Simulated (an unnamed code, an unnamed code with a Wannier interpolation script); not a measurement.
## Settings in Wannier-interpolated G0W0: SiO2 (Cristobalite)

How do the Wannier model and the GW settings move the interpolated bands of SiO2 (Cristobalite)?

Method: maximally localised Wannier functions, LDA, plane waves, PAW, in the unnamed code.

The database entry behind the starting cell lists a temperature of 340 K, so it need not match the best structure at ambient conditions.

## (1) The structure

Symmetry: P4_12_12, No. 92, tetragonal system. The conventional cell has a = 4.982 Å, b = 4.982 Å, c = 6.963 Å, α = 90.00°, β = 90.00°, γ = 90.00°. Nearest to Si lie 4 O at 1.60 to 1.61 Å. O has 2 Si at 1.60 to 1.61 Å nearest. Farther neighbours and most contacts between anions are not listed.

The cell and positions come from the Crystallography Open Database and are kept as given unless a step says otherwise. The default PAW set here is soft_2. Its files were made with PBE.

## (2) Wannier model on 8×8×4

Localised functions give a small Hamiltonian that interpolates between mesh points at no cost.

File input.yaml:

```yaml
crystal:
  lattice:
    - [4.982, 0.0, 0.0]
    - [0.0, 4.982, 0.0]
    - [0.0, 0.0, 6.963]
  atoms:
    - { symbol: Si, position: [0.29897, 0.29897, 0.0] }
    - { symbol: Si, position: [0.20103, 0.79897, 0.25] }
    - { symbol: Si, position: [0.70103, 0.70103, 0.5] }
    - { symbol: Si, position: [0.79897, 0.20103, 0.75] }
    - { symbol: O, position: [0.23989, 0.10347, 0.17813] }
    - { symbol: O, position: [0.39653, 0.73989, 0.42813] }
    - { symbol: O, position: [0.76011, 0.89653, 0.67813] }
    - { symbol: O, position: [0.60347, 0.26011, 0.92813] }
    - { symbol: O, position: [0.73989, 0.39653, 0.57187] }
    - { symbol: O, position: [0.89653, 0.76011, 0.32187] }
    - { symbol: O, position: [0.26011, 0.60347, 0.07187] }
    - { symbol: O, position: [0.10347, 0.23989, 0.82187] }
kpoints:
  mp_grid: { grid: [4, 4, 2] }
hamiltonian:
  xc: lda
scf:
  occupations: { method: fixed }
  n_extra_bands: 91
output:
  wannier:
    kmesh: [8, 8, 4]
    projections:
      - { species: O, l: p, shell: 2 }
      - { species: Si, l: s, shell: 3 }
      - { species: Si, l: p, shell: 3 }
    minimise: true
    write_hr: true
    seedname: w
    conv_tol: 1.0e-07
    max_iter: 4000
    disentanglement:
      window: [-2.43, 17.6]
      frozen_window: [-2.43, 9.53]
      conv_tol: 1.0e-08
```

Launch:

```
> dft run input.yaml --threads 3 --pin off --max-ram 92160MiB --backend cuda --events-out ev --progress --plain --runs-dir out --devices 1 --max-vram 13GiB  # rebuilt from the run's record
```

Numbers of over 12 decimals in the logs are rounded to 6 here.

The log of the run:

```text
scf.n_extra_bands = 91 over 32 filled bands (N_el = 64.0): the run solves 123 bands
GPUs: using 1 of 1 available (devices: 1).
Engine: dft, x86_64-unknown-linux-gnu
Pseudopotentials: kind: paw
Pseudopotential: Si, paw, valence charge 4, recommended cutoff 420 eV (normal), Si.paw
Pseudopotential: O, paw, valence charge 6, recommended cutoff 420 eV (normal), O.paw
Functional definition: SPW92
  exchange = slater_x
  correlation = pw_c
device memory: the entry about to start is reckoned to put 4.6 GiB on a device that reports 55.7 GiB free (of which the cap on the GPU budget leaves the run 13.0 GiB)
GPU FFT provider: cuFFT
GPU libraries: cuBLAS 13.8.2, cuFFT 12.4.0, cuSOLVER 12.3.4
Crystal: 12 atoms, lattice volume = 172.824 Å³
Basis set: ecut = 420 eV, 3387 PW (Γ)
Bands: 123, of which v1, the nominal top of the filled ones, is band 32 counted from 1 (31 counted from 0)
Symmetry: 8 space group operations
Space group: P41212 (ITA 92), of the structure as read, at distance tolerance 5.6e-5 Å
k-points: 12 of 32
Non-local potential: Si, projectors of the file, l = 0: 2, l = 1: 2, l = 2: 2
Non-local potential: O, projectors of the file, l = 0: 2, l = 1: 2, l = 2: 1
PAW form: soft (Blöchl's): semilocal exchange-correlation on the pseudo side does not see the compensation charge
PAW frozen core: Si, regenerated for the run's functional, and the local potential with it (the file was generated under x = pbe(κ = 0.804, μ = 0.219515), c = pbe(β = 0.066725))
PAW frozen core: O, regenerated for the run's functional, and the local potential with it (the file was generated under x = pbe(κ = 0.804, μ = 0.219515), c = pbe(β = 0.066725))
PAW one-centre angular grid: Si, 110 points (default); XC on 64 Gauss nodes
PAW one-centre angular grid: O, 110 points (default); XC on 64 Gauss nodes
Initial density: superposition of atomic densities (neutral atoms: chi_scale 0, normalization atom), corrected by the library's trained network
Initial wavefunctions: pseudopotential atomic-orbital guess
GPU buffer pool allocated for 62208 grid points (all kernels)
GPU transforms: local potential and band sums: pruned to the plane-wave sphere, on 36×36×48
Functional: x = slater, c = lda
SCF iter   1: F=—  HF=-6890.802759 eV  |F-HF|=—  |Δ(HF+E_count)|=         —  Δρ=1.21e-2  dr2=2.24e-1  ethr=1.77e-3  ⟨swp⟩=4.2  Hψ=5517  notcnv=0  defer=1055
preconditioner: auto → Resta (q_TF=auto, 2.312 Å⁻¹)  ε∞=1.6  [insulator: Δε(μ)=5.351 eV  Ē_g=29.206 eV  n_scr=36 (ndim 8)  ℏωp=22.6 eV  f_vac=0.232  ε∞_Penn≈1.6]
SCF iter   2: F=—  HF=-6890.739980 eV  |F-HF|=—  |Δ(HF+E_count)|=   6.28e-2  Δρ=4.16e-3  dr2=9.91e-3  ethr=3.51e-4  ⟨swp⟩=2.5  Hψ=1820  notcnv=0  defer=1065
SCF iter   3: F=—  HF=-6890.736487 eV  |F-HF|=—  |Δ(HF+E_count)|=   3.49e-3  Δρ=1.40e-3  dr2=1.62e-3  ethr=1.55e-5  ⟨swp⟩=2.0  Hψ=789  notcnv=0  defer=1065
SCF iter   4: F=—  HF=-6890.735902 eV  |F-HF|=—  |Δ(HF+E_count)|=   5.84e-4  Δρ=1.66e-4  dr2=3.35e-5  ethr=2.52e-6  ⟨swp⟩=2.0  Hψ=802  notcnv=0  defer=1035
SCF iter   5: F=—  HF=-6890.735972 eV  |F-HF|=—  |Δ(HF+E_count)|=   6.97e-5  Δρ=1.39e-5  dr2=2.16e-7  ethr=5.23e-8  ⟨swp⟩=2.0  Hψ=750  notcnv=0  defer=1014
SCF iter   6: F=-6890.735972 eV  HF=-6890.735972 eV  |F-HF|=6.86e-9  |Δ(HF+E_count)|=   6.66e-8  Δρ=3.13e-6  dr2=1.15e-8  ethr=1.56e-10  ⟨swp⟩=14.0  Hψ=12440  notcnv=0
SCF 1 converged in 6 iterations: F = -6890.735972 eV  dr2 = 1.15e-8
[...]
device memory: the entry about to start is reckoned to put 5.6 GiB (of the 5.7 GiB reckoned in all, the device holds 0.1 GiB already) on a device that reports 53.7 GiB free (of which the cap on the GPU budget leaves the run 12.9 GiB)
NSCF: frozen V_eff on 12 k-points
[...]
device memory: the entry about to start is reckoned to put 4.4 GiB on a device that reports 53.5 GiB free (of which the cap on the GPU budget leaves the run 13.0 GiB)
NSCF: frozen V_eff on 48 k-points
the Wannier pass solved 48 of the 256 points of its mesh, and has the states at the others by symmetry: states obtained by the crystal's operations at points that were solved too leave a residual of 3.97e-13 eV (read by the count's bands and the next), within 6.67e-6 eV
SCF converged after 6 iterations
Free energy (F): -6890.735972 eV
Harris-Foulkes:  -6890.735972 eV  (|F-HF|=6.86e-9)
Internal energy: -6890.735972 eV  (E = F + TS)
E sigma→0 (E₀):  -6890.735972 eV
Fermi energy:    1.015071 eV
--- Per-component energies (eV) ---
  E_band       = -376.389986
  E_kinetic    = 1603.368811
  E_local      = -4548.528226  (includes V_loc(G=0)·N_el)
  E_nonlocal   = 502.611091
  E_hartree    = 1662.191296
  E_xc         = -803.020680
  E_vxc        = -939.703064  (∫ρ·V_xc dr)
  E_paw        = -3132.662835  (= ΣΔE_a)
  E_vpaw       = -318.539475  (= ΣTr[D̂ρ^β])
  E_aug_tail   = 0.021290  (compensation charges beyond the density's cutoff)
  E_ewald      = -2175.829413
  E_core_change = 1.112695  (= ΣΔE_core)
  E_smearing   = -0.000000  (= −TS)
  E_closure    = 0.000000  (closes the sum)
  Σ components = -6890.735972   (vs F -6890.735972, Δ=0.00e0)
--- Band table (eV; the first three rows and the last of 12) ---
  k-point 0: bands = [... 28 lower, 0.3501, 0.7466, 0.7466, 1.0151, 6.5318, 9.6171, 9.6171, 10.0440, ... 87 higher]
  k-point 1: bands = [... 28 lower, 0.4994, 0.4994, 0.6162, 0.6162, 7.7607, 7.7607, 10.2567, 10.2567, ... 87 higher]
  k-point 2: bands = [... 28 lower, 0.2892, 0.5387, 0.6868, 0.8283, 7.1543, 9.7536, 9.7887, 10.0807, ... 87 higher]
  k-point 11: bands = [... 28 lower, 0.3734, 0.3734, 0.3734, 0.3734, 10.0245, 10.0245, 10.0245, 10.0245, ... 87 higher]
Wannier search: line search 1 of at most 4000: gauge-dependent spread (as the search counts it) 254.7507170 Å², largest recent change 6.8e1 Å² and fall left 8.5e0 Å² against conv_tol 1.0e-7 Å², 0 stops escaped
```

The job ended after 32 s (1 × NVIDIA H100 80GB HBM3 (shared by 6 runs) with 3 threads of AMD EPYC 7R13 (Zen 3), shared host; peak memory 1.4 GiB; 29 s of CPU time).

Reading the cycles: dr2 is the Hartree energy of the density residual (eV), the measure of convergence; HF is the Harris–Foulkes estimate of the energy, which meets the free energy F at convergence.

Numbers from this step:

```yaml
gauge_invariant_spread: 76.07 Å²
diagonal_spread: 0.07564 Å²
off_diagonal_spread: 10.59 Å²
total_spread: 86.74 Å²
least_projectability: 3.60e-7
localisation_steps: 65
disentanglement_steps: 321
r_m_s_interpolation_error: 3.00e-4 eV
r_m_s_error_near_the_gap: 2.90e-4 eV
```

Near the gap the model misses directly solved bands by 0.3 meV r.m.s. and by 3 meV at most in the window tested. This tests the starting bands, not the corrections carried with them.

## (3) Wannier model on 4×4×2

input.yaml, as its differences from that of step 2:

```diff
@@ -27,3 +27,3 @@
   wannier:
-    kmesh: [8, 8, 4]
+    kmesh: [4, 4, 2]
     projections:
```

The log of the run:

```text
[...]
GPUs: using 1 of 1 available (devices: 1).
[...]
GPU FFT provider: cuFFT
GPU libraries: cuBLAS 13.8.2, cuFFT 12.4.0, cuSOLVER 12.3.4
Crystal: 12 atoms, lattice volume = 172.824 Å³
Basis set: ecut = 420 eV, 3387 PW (Γ)
Bands: 123, of which v1, the nominal top of the filled ones, is band 32 counted from 1 (31 counted from 0)
Symmetry: 8 space group operations
[...]
k-points: 12 of 32
[...]
GPU buffer pool allocated for 62208 grid points (all kernels)
[...]
SCF iter   1: F=—  HF=-6890.802759 eV  |F-HF|=—  |Δ(HF+E_count)|=         —  Δρ=1.21e-2  dr2=2.24e-1  ethr=1.77e-3  ⟨swp⟩=4.2  Hψ=5517  notcnv=0  defer=1055
[...]
SCF iter   6: F=-6890.735972 eV  HF=-6890.735972 eV  |F-HF|=6.86e-9  |Δ(HF+E_count)|=   6.66e-8  Δρ=3.13e-6  dr2=1.15e-8  ethr=1.56e-10  ⟨swp⟩=14.0  Hψ=12440  notcnv=0
SCF 1 converged in 6 iterations: F = -6890.735972 eV  dr2 = 1.15e-8
[...]
NSCF: frozen V_eff on 12 k-points
[...]
SCF converged after 6 iterations
Free energy (F): -6890.735972 eV
[...]
Internal energy: -6890.735972 eV  (E = F + TS)
E sigma→0 (E₀):  -6890.735972 eV
Fermi energy:    1.015071 eV
[...]
--- Band table (eV; the first three rows and the last of 12) ---
  k-point 0: bands = [... 28 lower, 0.3501, 0.7466, 0.7466, 1.0151, 6.5318, 9.6171, 9.6171, 10.0440, ... 87 higher]
  k-point 1: bands = [... 28 lower, 0.4994, 0.4994, 0.6162, 0.6162, 7.7607, 7.7607, 10.2567, 10.2567, ... 87 higher]
  k-point 2: bands = [... 28 lower, 0.2892, 0.5387, 0.6868, 0.8283, 7.1543, 9.7536, 9.7887, 10.0807, ... 87 higher]
  k-point 11: bands = [... 28 lower, 0.3734, 0.3734, 0.3734, 0.3734, 10.0245, 10.0245, 10.0245, 10.0245, ... 87 higher]
[...]
```

It took 16 s on 1 × NVIDIA H100 80GB HBM3 (shared by 6 runs) with 3 threads; peak memory 1 GiB; 13 s of CPU time.

Numbers from this step:

```
gauge-invariant spread     : 64.24 Å²
diagonal spread            : 0.08325 Å²
off-diagonal spread        : 9.878 Å²
total spread               : 74.20 Å²
least projectability       : 2.08e-7
localisation steps         : 40
disentanglement steps      : 109
r.m.s. interpolation error : 0.003963 eV
r.m.s. error near the gap  : 0.004804 eV
```

Near the gap the model misses directly solved bands by 4.8 meV r.m.s. and by 61 meV at most in the window tested. This tests the starting bands, not the corrections carried with them.

Frozen up to 8.52 eV; above it the model need not follow the bands. The electronic bands at the labelled points (eV, zero at the valence-band top; v1 is the highest filled band, c1 the lowest empty one):

```
    point     v4     v3     v2     v1    c1    c2    c3    c4
        Γ  -0.67  -0.27  -0.27   0.00  5.52  8.60  8.60  9.03
  halfway  -0.73  -0.48  -0.33  -0.19  6.14  8.74  8.78  9.07
        X  -0.66  -0.66  -0.47  -0.47  7.55  7.55  9.03  9.03
  halfway  -0.66  -0.66  -0.56  -0.56  7.92  7.92  8.89  8.89
        M  -0.61  -0.61  -0.56  -0.56  8.51  8.51  8.67  8.67
  halfway  -0.87  -0.57  -0.48  -0.30  6.69  8.63  8.95  9.10
        Γ  -0.67  -0.27  -0.27   0.00  5.52  8.60  8.60  9.03
  halfway  -0.62  -0.47  -0.30  -0.12  5.85  7.89  8.85  9.13
        Z  -0.52  -0.52  -0.40  -0.40  6.75  6.75  9.24  9.24
  halfway  -0.76  -0.76  -0.25  -0.25  7.16  7.16  9.10  9.10
        R  -0.95  -0.95  -0.17  -0.17  7.94  7.94  8.65  8.65
  halfway  -0.92  -0.92  -0.29  -0.29  8.32  8.32  8.82  8.82
        A  -0.64  -0.64  -0.64  -0.64  9.01  9.01  9.01  9.01
  halfway  -0.82  -0.82  -0.28  -0.28  7.57  7.57  9.23  9.23
        Z  -0.52  -0.52  -0.40  -0.40  6.75  6.75  9.24  9.24
jump to X  -0.66  -0.66  -0.47  -0.47  7.55  7.55  9.03  9.03
  halfway  -0.85  -0.85  -0.27  -0.27  7.70  7.70  8.91  8.91
        R  -0.95  -0.95  -0.17  -0.17  7.94  7.94  8.65  8.65
jump to M  -0.61  -0.61  -0.56  -0.56  8.51  8.51  8.67  8.67
  halfway  -0.63  -0.63  -0.59  -0.59  8.68  8.68  8.83  8.83
        A  -0.64  -0.64  -0.64  -0.64  9.01  9.01  9.01  9.01
```

The same for Kohn-Sham, solved directly:

```csv
point,v4,v3,v2,v1,c1,c2,c3,c4
Γ,-0.67,-0.27,-0.27,0.00,5.52,8.60,8.60,9.03
X,-0.66,-0.66,-0.47,-0.47,7.55,7.55,9.03,9.03
M,-0.61,-0.61,-0.56,-0.56,8.51,8.51,8.67,8.67
Γ,-0.67,-0.27,-0.27,0.00,5.52,8.60,8.60,9.03
Z,-0.52,-0.52,-0.40,-0.40,6.75,6.75,9.24,9.24
R,-0.95,-0.95,-0.17,-0.17,7.94,7.94,8.65,8.65
A,-0.64,-0.64,-0.64,-0.64,9.01,9.01,9.01,9.01
Z,-0.52,-0.52,-0.40,-0.40,6.75,6.75,9.24,9.24
X,-0.66,-0.66,-0.47,-0.47,7.55,7.55,9.03,9.03
R,-0.95,-0.95,-0.17,-0.17,7.94,7.94,8.65,8.65
M,-0.61,-0.61,-0.56,-0.56,8.51,8.51,8.67,8.67
A,-0.64,-0.64,-0.64,-0.64,9.01,9.01,9.01,9.01
```

[end of part 1 of 2]

[Paths, hosts, dates, memory and timing lines, banners, echoed tables and standing remarks are left out of the program output.]

[Logs are printed without paths, hosts, clocks, repeated set-up lines and the standing remarks that a program may print on its own settings, such as how far it seeks lower states.]

[Runs of the session that timed out or met a known fault of the program may be left out.]

[Hosts, paths, dates, database ids (printed as entryN), source tags and the programs' standing remarks are cut or masked in the printed files.]
